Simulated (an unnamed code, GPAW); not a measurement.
**Geometry or basis: what sets the conductance of ethene-1,2-dithiol between two Pd chains**

Aim: the conductance of ethene-1,2-dithiol between two Pd chains after relaxation, and whether geometry, basis or functional moves it most.

Method: unnamed-code plane waves; relaxation of the junction with the lead ends held; PAW set soft_1, in the first sound run; inputs show where later runs differ, in GPAW 26.7.0 and the unnamed code.

## Step 1: The starting structure

The cell holds 22 atoms: 16 Pd, 2 S, 2 H and 2 C. Cell: a = 9.444 Å, b = 9.000 Å, c = 44.421 Å, α = 90.0°, β = 90.0°, γ = 90.0°. Regions: left lead, 8 atoms (8 Pd); channel, 6 atoms (2 S, 2 H and 2 C); right lead, 8 atoms (8 Pd). Vacuum lies along a and b. The structure is stacked along c, and the current runs across the ab planes.

## Step 2: Relaxing the atoms

Transmission follows bond lengths closely, so the atoms between the held lead ends are relaxed first, from a slightly shaken start that lets symmetry break.

File input.yaml:

```yaml
crystal:
  lattice:
    - [9.4442113156, 0.0, 0.0]
    - [0.0, 9.0, 0.0]
    - [0.0, 0.0, 44.4212333879]
  atoms:
    - { symbol: Pd, position: [0.5, 0.5, 0.0281396959] }
    - { symbol: Pd, position: [0.5, 0.5, 0.0844190878] }
    - { symbol: Pd, position: [0.5, 0.5, 0.1406984796] }
    - { symbol: Pd, position: [0.5, 0.5, 0.1969778715] }
    - { symbol: Pd, position: [0.5, 0.5, 0.2532572633] }
    - { symbol: Pd, position: [0.5, 0.5, 0.3095366551] }
    - { symbol: Pd, position: [0.4955603966, 0.495986635, 0.3649365561] }
    - { symbol: Pd, position: [0.4980220094, 0.5048242671, 0.4210139872] }
    - { symbol: S, position: [0.3471248083, 0.5042087057, 0.463954817] }
    - { symbol: H, position: [0.6363235002, 0.5015742364, 0.4824109516] }
    - { symbol: C, position: [0.4362278397, 0.502973248, 0.4997646475] }
    - { symbol: C, position: [0.5691890678, 0.4970863514, 0.5001503122] }
    - { symbol: H, position: [0.3577853022, 0.4987891183, 0.5185396534] }
    - { symbol: S, position: [0.6517027297, 0.5027208512, 0.5357355444] }
    - { symbol: Pd, position: [0.4979600168, 0.4974490375, 0.5792692385] }
    - { symbol: Pd, position: [0.5005375621, 0.4970069115, 0.6335396785] }
    - { symbol: Pd, position: [0.5, 0.5, 0.6904633449] }
    - { symbol: Pd, position: [0.5, 0.5, 0.7467427367] }
    - { symbol: Pd, position: [0.5, 0.5, 0.8030221285] }
    - { symbol: Pd, position: [0.5, 0.5, 0.8593015204] }
    - { symbol: Pd, position: [0.5, 0.5, 0.9155809122] }
    - { symbol: Pd, position: [0.5, 0.5, 0.9718603041] }
kpoints:
  mp_grid: { grid: [1, 1, 2] }
hamiltonian:
  xc: pbe
  pseudopotentials: { kind: paw, paw: { folder: soft_1 } }
scf:
  occupations: { method: fermi_dirac, width: 0.1 }
relax:
  f_tol: 0.03
  max_steps: 80
  constraints: [{ sites: [0, 1, 2, 3, 4, 5, 16, 17, 18, 19, 20, 21] }]
```

Started as:

```sh
$ dft run input.yaml --threads 4 --pin off --max-ram 8192MiB --backend cpu --events-out ev --progress --plain --runs-dir out
```

Numbers of over 12 decimals in the logs are rounded to 6 here.

Output:

```text
Engine: dft, x86_64-unknown-linux-gnu
Pseudopotentials: kind: paw
Pseudopotential: Pd, paw, valence charge 18, recommended cutoff 420 eV (normal), soft_1/Pd.paw
Pseudopotential: S, paw, valence charge 6, recommended cutoff 420 eV (normal), soft_1/S.paw
Pseudopotential: H, paw, valence charge 1, recommended cutoff 420 eV (normal), soft_1/H.paw
Pseudopotential: C, paw, valence charge 4, recommended cutoff 420 eV (normal), soft_1/C.paw
Functional definition: PBE
  parameter kappa = 0.804
  parameter beta = 0.066725
  exchange = pbe_x(kappa = kappa, mu = beta*pi^2/3)
  correlation = pbe_c(beta = beta)
Crystal: 22 atoms, lattice volume = 3775.712 Å³
Basis set: ecut = 420 eV, 73653 PW (Γ), exchange–correlation on 128×128×600 points (8 copies of the dense FFT grid, shifted against one another)
Bands: 186, of which v1, the nominal top of the filled ones, is band 155 counted from 1 (154 counted from 0)
Symmetry: 1 space group operations
Space group: P1 (ITA 1), of the structure as read, at distance tolerance 1.6e-4 Å
k-points: 2
Non-local potential: Pd, projectors of the file, l = 0: 2, l = 1: 2, l = 2: 2, l = 3: 1
Non-local potential: S, projectors of the file, l = 0: 2, l = 1: 2, l = 2: 1
Non-local potential: H, projectors of the file, l = 0: 2, l = 1: 1
Non-local potential: C, projectors of the file, l = 0: 2, l = 1: 2, l = 2: 1
PAW form: soft (Blöchl's): semilocal exchange-correlation on the pseudo side does not see the compensation charge
PAW one-centre angular grid: Pd, 590 points (default); XC on 64 Gauss nodes
PAW one-centre angular grid: S, 110 points (default); XC on 64 Gauss nodes
PAW one-centre angular grid: H, 110 points (default); XC on 64 Gauss nodes
PAW one-centre angular grid: C, 110 points (default); XC on 64 Gauss nodes
Initial density: superposition of atomic densities (neutral atoms: chi_scale 0, normalization atom)
Initial wavefunctions: pseudopotential atomic-orbital guess
Functional: x = pbe(κ = 0.804, μ = 0.219515), c = pbe(β = 0.066725)
SCF iter   1: F=—  HF=-113889.317892 eV  |F-HF|=—  |Δ(HF+E_count)|=         —  Δρ=5.30e-2  dr2=2.44e2  ethr=3.10e-3  ⟨swp⟩=14.0  Hψ=2215  notcnv=0
preconditioner: auto → LDOS  [metal: Δε(μ)=0.009 eV  Ē_g=3.854 eV  σ=0.100 eV  W_gap=0.02  n_scr=372 (ndim 8)  ℏωp=8.1 eV  f_vac=0.795  D(μ)=34.07/eV (n_scr^D=122)  β→1.0]
SCF iter   2: F=—  HF=-113869.844424 eV  |F-HF|=—  |Δ(HF+E_count)|=    1.95e1  Δρ=3.84e-2  dr2=5.10e1  ethr=3.10e-3  ⟨swp⟩=6.5  Hψ=1098  notcnv=0
SCF iter   3: F=—  HF=-113865.556224 eV  |F-HF|=—  |Δ(HF+E_count)|=    4.29e0  Δρ=1.67e-2  dr2=2.03e1  ethr=3.10e-3  ⟨swp⟩=3.5  Hψ=801  notcnv=0  defer=23
SCF iter   4: F=—  HF=-113864.178171 eV  |F-HF|=—  |Δ(HF+E_count)|=    1.38e0  Δρ=7.12e-3  dr2=2.61e0  ethr=3.10e-3  ⟨swp⟩=3.0  Hψ=650  notcnv=0  defer=19
SCF iter   5: F=—  HF=-113863.848730 eV  |F-HF|=—  |Δ(HF+E_count)|=   3.29e-1  Δρ=2.48e-3  dr2=9.07e-1  ethr=8.41e-4  ⟨swp⟩=2.5  Hψ=543  notcnv=0  defer=19
SCF iter   6: F=—  HF=-113863.860762 eV  |F-HF|=—  |Δ(HF+E_count)|=   1.20e-2  Δρ=1.79e-3  dr2=2.24e-1  ethr=2.93e-4  ⟨swp⟩=2.0  Hψ=369  notcnv=0  defer=19
SCF iter   7: F=—  HF=-113863.841206 eV  |F-HF|=—  |Δ(HF+E_count)|=   1.96e-2  Δρ=6.78e-4  dr2=9.46e-2  ethr=7.22e-5  ⟨swp⟩=3.0  Hψ=641  notcnv=0  defer=19
SCF iter   8: F=—  HF=-113863.840567 eV  |F-HF|=—  |Δ(HF+E_count)|=   6.39e-4  Δρ=3.38e-4  dr2=8.68e-3  ethr=3.05e-5  ⟨swp⟩=1.0  Hψ=352  notcnv=0  defer=19
SCF iter   9: F=—  HF=-113863.841011 eV  |F-HF|=—  |Δ(HF+E_count)|=   4.44e-4  Δρ=1.88e-4  dr2=2.47e-3  ethr=2.80e-6  ⟨swp⟩=2.0  Hψ=380  notcnv=0  defer=19
SCF iter  10: F=—  HF=-113863.840916 eV  |F-HF|=—  |Δ(HF+E_count)|=   9.47e-5  Δρ=1.04e-4  dr2=9.10e-4  ethr=7.98e-7  ⟨swp⟩=2.0  Hψ=392  notcnv=0  defer=19
SCF iter  11: F=—  HF=-113863.840935 eV  |F-HF|=—  |Δ(HF+E_count)|=   1.81e-5  Δρ=6.29e-5  dr2=2.20e-4  ethr=2.94e-7  ⟨swp⟩=2.0  Hψ=474  notcnv=0  defer=19
SCF iter  12: F=—  HF=-113863.840939 eV  |F-HF|=—  |Δ(HF+E_count)|=   4.14e-6  Δρ=1.85e-5  dr2=2.83e-5  ethr=7.09e-8  ⟨swp⟩=2.0  Hψ=516  notcnv=0  defer=19
SCF iter  13: F=-113863.840936 eV  HF=-113863.840940 eV  |F-HF|=4.38e-6  |Δ(HF+E_count)|=   1.34e-6  Δρ=9.14e-6  dr2=5.89e-6  ethr=7.26e-9  ⟨swp⟩=5.0  Hψ=1292  notcnv=0
SCF 1 converged in 13 iterations: F = -113863.840936 eV  dr2 = 5.89e-6
  greatest PAW one-centre occupation: 1.000 electrons in one spin orbital (limit 2), on the Pd atom at site 15 (counted from 0), in its partial waves of l = 0
relax step   1: F+E_penalty+E_count = -113863.84093563 eV  Δ(F+E_penalty+E_count) = +0.000e0 eV  max|allowed force component| = 7.928e0 eV/Å  Δτ_max = 0.0000 Å  (13 SCF iters, dr2 threshold 2.25e-5 eV, accepted)
Initial density: handed on by an earlier stage of this run
Initial wavefunctions: those handed on with the density
iter 1 solved again at ethr=4.60e-4 eV; its pass at ethr=3.10e-3 eV (dr2=1.43e0 eV) is discarded
SCF iter   1: F=—  HF=-113864.912559 eV  |F-HF|=—  |Δ(HF+E_count)|=         —  Δρ=5.00e-3  dr2=1.40e0  ethr=4.60e-4  ⟨swp⟩=1.0  Hψ=1510  notcnv=0  defer=20
preconditioner: auto → LDOS  [metal: Δε(μ)=0.011 eV  Ē_g=4.612 eV  σ=0.100 eV  W_gap=0.03  n_scr=372 (ndim 8)  ℏωp=8.2 eV  f_vac=0.783  D(μ)=49.87/eV (n_scr^D=224)  β→1.0]
SCF iter   2: F=—  HF=-113864.792440 eV  |F-HF|=—  |Δ(HF+E_count)|=   1.20e-1  Δρ=2.05e-3  dr2=2.55e-1  ethr=4.52e-4  ⟨swp⟩=3.0  Hψ=780  notcnv=0  defer=20
SCF iter   3: F=—  HF=-113864.753067 eV  |F-HF|=—  |Δ(HF+E_count)|=   3.94e-2  Δρ=5.13e-4  dr2=1.29e-2  ethr=8.23e-5  ⟨swp⟩=3.0  Hψ=648  notcnv=0  defer=20
SCF iter   4: F=—  HF=-113864.752035 eV  |F-HF|=—  |Δ(HF+E_count)|=   1.03e-3  Δρ=2.24e-4  dr2=3.69e-3  ethr=4.15e-6  ⟨swp⟩=2.0  Hψ=599  notcnv=0  defer=20
SCF iter   5: F=—  HF=-113864.751988 eV  |F-HF|=—  |Δ(HF+E_count)|=   4.69e-5  Δρ=1.32e-4  dr2=1.26e-3  ethr=1.19e-6  ⟨swp⟩=2.5  Hψ=501  notcnv=0  defer=20
SCF iter   6: F=—  HF=-113864.751970 eV  |F-HF|=—  |Δ(HF+E_count)|=   1.76e-5  Δρ=7.40e-5  dr2=4.21e-4  ethr=4.06e-7  ⟨swp⟩=1.5  Hψ=353  notcnv=0  defer=20
SCF iter   7: F=—  HF=-113864.751980 eV  |F-HF|=—  |Δ(HF+E_count)|=   9.46e-6  Δρ=3.66e-5  dr2=1.03e-4  ethr=1.36e-7  ⟨swp⟩=1.0  Hψ=352  notcnv=0  defer=20
SCF iter   8: F=-113864.751978 eV  HF=-113864.751991 eV  |F-HF|=1.35e-5  |Δ(HF+E_count)|=   1.15e-5  Δρ=1.52e-5  dr2=1.69e-5  ethr=3.23e-8  ⟨swp⟩=3.0  Hψ=1099  notcnv=0
SCF 2 converged in 8 iterations: F = -113864.751978 eV  dr2 = 1.69e-5
  greatest PAW one-centre occupation: 1.000 electrons in one spin orbital (limit 2), on the Pd atom at site 6 (counted from 0), in its partial waves of l = 0
[...]
SCF iter   2: F=—  HF=-113865.087473 eV  |F-HF|=—  |Δ(HF+E_count)|=   1.24e-1  Δρ=2.73e-3  dr2=3.92e-1  ethr=4.25e-4  ⟨swp⟩=3.0  Hψ=879  notcnv=0  defer=20
SCF iter   3: F=—  HF=-113864.992164 eV  |F-HF|=—  |Δ(HF+E_count)|=   9.53e-2  Δρ=7.73e-4  dr2=4.32e-2  ethr=1.27e-4  ⟨swp⟩=2.0  Hψ=746  notcnv=0  defer=20
SCF iter   4: F=—  HF=-113864.987047 eV  |F-HF|=—  |Δ(HF+E_count)|=   5.12e-3  Δρ=3.99e-4  dr2=1.25e-2  ethr=1.39e-5  ⟨swp⟩=2.0  Hψ=631  notcnv=0  defer=20
SCF iter   5: F=—  HF=-113864.986471 eV  |F-HF|=—  |Δ(HF+E_count)|=   5.77e-4  Δρ=2.21e-4  dr2=4.54e-3  ethr=4.02e-6  ⟨swp⟩=2.0  Hψ=402  notcnv=0  defer=20
SCF iter   6: F=—  HF=-113864.986547 eV  |F-HF|=—  |Δ(HF+E_count)|=   7.66e-5  Δρ=1.29e-4  dr2=1.22e-3  ethr=1.46e-6  ⟨swp⟩=1.0  Hψ=352  notcnv=0  defer=20
SCF iter   7: F=—  HF=-113864.986531 eV  |F-HF|=—  |Δ(HF+E_count)|=   1.59e-5  Δρ=6.18e-5  dr2=3.25e-4  ethr=3.94e-7  ⟨swp⟩=2.0  Hψ=424  notcnv=0  defer=20
SCF iter   8: F=-113864.986503 eV  HF=-113864.986561 eV  |F-HF|=5.72e-5  |Δ(HF+E_count)|=   2.93e-5  Δρ=3.10e-5  dr2=7.13e-5  ethr=3.23e-8  ⟨swp⟩=3.0  Hψ=1207  notcnv=0
SCF 3 converged in 8 iterations: F = -113864.986503 eV  dr2 = 7.13e-5
relax step   3: F+E_penalty+E_count = -113864.98650342 eV  Δ(F+E_penalty+E_count) = -2.345e-1 eV  max|allowed force component| = 1.356e0 eV/Å  Δτ_max = 0.1944 Å  (8 SCF iters, dr2 threshold 1.00e-4 eV, accepted)
[...]
relax step   4: F+E_penalty+E_count = -113865.13323509 eV  Δ(F+E_penalty+E_count) = -1.467e-1 eV  max|allowed force component| = 9.670e-1 eV/Å  Δτ_max = 0.2000 Å  (8 SCF iters, dr2 threshold 1.00e-4 eV, accepted)
[...]
relax step   5: F+E_penalty+E_count = -113865.23902431 eV  Δ(F+E_penalty+E_count) = -1.058e-1 eV  max|allowed force component| = 1.604e-1 eV/Å  Δτ_max = 0.2000 Å  (7 SCF iters, dr2 threshold 1.00e-4 eV, accepted)
[...]
relax step   6: F+E_penalty+E_count = -113865.24542391 eV  Δ(F+E_penalty+E_count) = -6.400e-3 eV  max|allowed force component| = 8.427e-2 eV/Å  Δτ_max = 0.0880 Å  (9 SCF iters, dr2 threshold 1.61e-6 eV, accepted)
SCF iter   1: F=—  HF=-113865.255541 eV  |F-HF|=—  |Δ(HF+E_count)|=         —  Δρ=1.07e-3  dr2=7.62e-2  ethr=4.16e-4  ⟨swp⟩=3.0  Hψ=781  notcnv=0  defer=24
preconditioner: auto → LDOS  [metal: Δε(μ)=0.003 eV  Ē_g=4.617 eV  σ=0.100 eV  W_gap=0.01  n_scr=372 (ndim 8)  ℏωp=8.2 eV  f_vac=0.783  D(μ)=51.37/eV (n_scr^D=254)  β→1.0]
SCF iter   2: F=—  HF=-113865.252652 eV  |F-HF|=—  |Δ(HF+E_count)|=   2.89e-3  Δρ=5.83e-4  dr2=2.33e-2  ethr=2.46e-5  ⟨swp⟩=2.0  Hψ=698  notcnv=0  defer=24
SCF iter   3: F=—  HF=-113865.247535 eV  |F-HF|=—  |Δ(HF+E_count)|=   5.12e-3  Δρ=1.69e-4  dr2=2.11e-3  ethr=7.53e-6  ⟨swp⟩=2.0  Hψ=631  notcnv=0  defer=24
SCF iter   4: F=—  HF=-113865.247417 eV  |F-HF|=—  |Δ(HF+E_count)|=   1.18e-4  Δρ=8.39e-5  dr2=4.44e-4  ethr=6.80e-7  ⟨swp⟩=2.0  Hψ=598  notcnv=0  defer=24
SCF iter   5: F=—  HF=-113865.247461 eV  |F-HF|=—  |Δ(HF+E_count)|=   4.42e-5  Δρ=4.46e-5  dr2=1.96e-4  ethr=1.43e-7  ⟨swp⟩=2.0  Hψ=508  notcnv=0  defer=24
SCF iter   6: F=—  HF=-113865.247480 eV  |F-HF|=—  |Δ(HF+E_count)|=   1.92e-5  Δρ=2.15e-5  dr2=3.56e-5  ethr=6.31e-8  ⟨swp⟩=2.0  Hψ=498  notcnv=0  defer=24
SCF iter   7: F=—  HF=-113865.247947 eV  |F-HF|=—  |Δ(HF+E_count)|=   4.67e-4  Δρ=9.37e-6  dr2=8.05e-6  ethr=1.15e-8  ⟨swp⟩=2.0  Hψ=519  notcnv=0  defer=24
SCF iter   8: F=—  HF=-113865.247948 eV  |F-HF|=—  |Δ(HF+E_count)|=   7.31e-7  Δρ=4.41e-6  dr2=1.26e-6  ethr=2.60e-9  ⟨swp⟩=2.0  Hψ=447  notcnv=0  defer=24
SCF iter   9: F=—  HF=-113865.247948 eV  |F-HF|=—  |Δ(HF+E_count)|=   7.37e-8  Δρ=2.36e-6  dr2=5.10e-7  ethr=4.07e-10  ⟨swp⟩=2.0  Hψ=507  notcnv=0  defer=24
SCF iter  10: F=—  HF=-113865.247948 eV  |F-HF|=—  |Δ(HF+E_count)|=   2.95e-8  Δρ=1.24e-6  dr2=1.11e-7  ethr=1.64e-10  ⟨swp⟩=2.0  Hψ=448  notcnv=0  defer=24
SCF iter  11: F=-113865.247948 eV  HF=-113865.247948 eV  |F-HF|=1.83e-8  |Δ(HF+E_count)|=   1.24e-8  Δρ=5.63e-7  dr2=2.30e-8  ethr=3.23e-11  ⟨swp⟩=4.0  Hψ=1023  notcnv=0
SCF 7 converged in 11 iterations: F = -113865.247948 eV  dr2 = 2.30e-8
relax step   7: F+E_penalty+E_count = -113865.24794819 eV  Δ(F+E_penalty+E_count) = -2.524e-3 eV  max|allowed force component| = 2.172e-2 eV/Å  Δτ_max = 0.0521 Å  (11 SCF iters, accepted)
SCF converged after 11 iterations
Free energy (F): -113865.247948 eV
Harris-Foulkes:  -113865.247948 eV  (|F-HF|=1.83e-8)
Internal energy: -113863.620252 eV  (E = F + TS)
E sigma→0 (E₀):  -113864.434100 eV
Entropy (-TS):   -1.627696 eV (-73.986 meV/atom)
Fermi energy:    -3.473116 eV
--- Per-component energies (eV) ---
  E_band       = -8794.613320
  E_kinetic    = 7616.415300
  E_local      = -106459.698394  (includes V_loc(G=0)·N_el)
  E_nonlocal   = 6090.621926
  E_hartree    = 46962.524178
  E_xc         = -2454.489796
  E_vxc        = -3032.563447  (∫ρ·V_xc dr)
  E_paw        = -62434.329959  (= ΣΔE_a)
  E_vpaw       = -6934.441334  (= ΣTr[D̂ρ^β])
  E_aug_tail   = 0.001663  (compensation charges beyond the density's cutoff)
  E_ewald      = -3184.665170
  E_smearing   = -1.627696  (= −TS)
  E_closure    = -0.000000  (closes the sum)
  Σ components = -113865.247948   (vs F -113865.247948, Δ=0.00e0)
--- Forces (eV/Å), atoms counted from 1 ---
  atom   1  Pd     0.00017089     0.00000286    -0.00841231
  atom   2  Pd    -0.00192872    -0.00011112     0.00181427
  atom   3  Pd    -0.00021877    -0.00003445     0.02866030
  atom   4  Pd    -0.00360663    -0.00033397    -0.04275180
  atom   5  Pd    -0.02960338    -0.00116668     0.10076189
  atom   6  Pd     0.04005244     0.00182621     0.00372317
  atom   7  Pd     0.00337721     0.00146324    -0.00493464
  atom   8  Pd     0.01057000    -0.00007826     0.00392159
  atom   9  S     -0.01091370    -0.00228147     0.00580031
  atom  10  H      0.00168398     0.00664599     0.00895076
  atom  11  C      0.02172338    -0.00755477     0.00958923
  atom  12  C     -0.02014137    -0.00286828    -0.01373891
  atom  13  H     -0.00619317     0.00701209    -0.01041047
  atom  14  S      0.00944746    -0.00359503    -0.00474584
  atom  15  Pd    -0.00610974     0.00043490    -0.00338948
  atom  16  Pd    -0.00428414     0.00029181     0.00418286
  atom  17  Pd    -0.04240962     0.00017202     0.00353384
  atom  18  Pd     0.03077180     0.00011216    -0.10222836
  atom  19  Pd     0.00517247     0.00002802     0.04080399
  atom  20  Pd     0.00049719     0.00000519    -0.02777692
  atom  21  Pd     0.00210296    -0.00000027    -0.00206285
  atom  22  Pd    -0.00015683     0.00002045     0.00871687
  max |Σ_I F_I| component: 9.35e-6 eV/Å
--- Relaxed structure (7 steps of the walk, 7 accepted, 0 SCFs on fresh bases) ---
  F+E_penalty+E_count = -113865.24794819 eV   max|allowed force component| = 2.172e-2 eV/Å
  atoms:
    - { symbol: Pd, position: [0.5, 0.5, 0.028140] }
    - { symbol: Pd, position: [0.5, 0.5, 0.084419] }
    - { symbol: Pd, position: [0.5, 0.5, 0.140698] }
    - { symbol: Pd, position: [0.5, 0.5, 0.196978] }
    - { symbol: Pd, position: [0.5, 0.5, 0.253257] }
    - { symbol: Pd, position: [0.5, 0.5, 0.309537] }
    - { symbol: Pd, position: [0.437647, 0.497479, 0.364820] }
    - { symbol: Pd, position: [0.533798, 0.501390, 0.420289] }
    - { symbol: S, position: [0.381723, 0.500538, 0.457743] }
    - { symbol: H, position: [0.659984, 0.500886, 0.490704] }
    - { symbol: C, position: [0.434075, 0.500434, 0.494244] }
    - { symbol: C, position: [0.570491, 0.500974, 0.506450] }
    - { symbol: H, position: [0.344732, 0.499732, 0.510028] }
    - { symbol: S, position: [0.622473, 0.501781, 0.542974] }
    - { symbol: Pd, position: [0.469057, 0.500989, 0.580174] }
    - { symbol: Pd, position: [0.566949, 0.500287, 0.635472] }
    - { symbol: Pd, position: [0.5, 0.5, 0.690463] }
    - { symbol: Pd, position: [0.5, 0.5, 0.746743] }
    - { symbol: Pd, position: [0.5, 0.5, 0.803022] }
    - { symbol: Pd, position: [0.5, 0.5, 0.859302] }
    - { symbol: Pd, position: [0.5, 0.5, 0.915581] }
    - { symbol: Pd, position: [0.5, 0.5, 0.971860] }
```

It took 93 s on 4 threads of AMD EPYC 9R14 (Zen 4), shared host; peak memory 5.8 GiB; 6 min of CPU time.

Relaxation path:

```tsv
step	energy less that of the first step (eV)	largest force component (eV/Å)
1	0.0000	7.9276
2	-0.9110	2.8325
3	-1.1456	1.3562
4	-1.2923	0.9670
5	-1.3981	0.1604
6	-1.4045	0.0843
7	-1.4070	0.0217
```

The atoms that moved most (Å):

```tsv
atom	dx	dy	dz	length
Pd16	0.627	0.030	0.086	0.634
Pd7	-0.547	0.013	-0.005	0.547
H10	0.223	-0.006	0.368	0.431
S9	0.327	-0.033	-0.276	0.429
S14	-0.276	-0.008	0.322	0.424
H13	-0.123	0.008	-0.378	0.398
Pd8	0.338	-0.031	-0.032	0.341
C12	0.012	0.035	0.280	0.282
```

Numbers from this step:

| Quantity | Value |
| --- | --- |
| free energy | -113865.2479 eV |
| smearing term TS | 1.628 eV |
| symmetry operations | 1 |

The relaxation lowered the energy of the cell by 1.41 eV.

[end of part 1 of 3]

[Logs are printed without paths, hosts, clocks, repeated set-up lines and the standing remarks that a program may print on its own settings, such as how far it seeks lower states.]

[Hosts, paths, dates, database ids (printed as entryN), source tags and the programs' standing remarks are cut or masked in the printed files.]
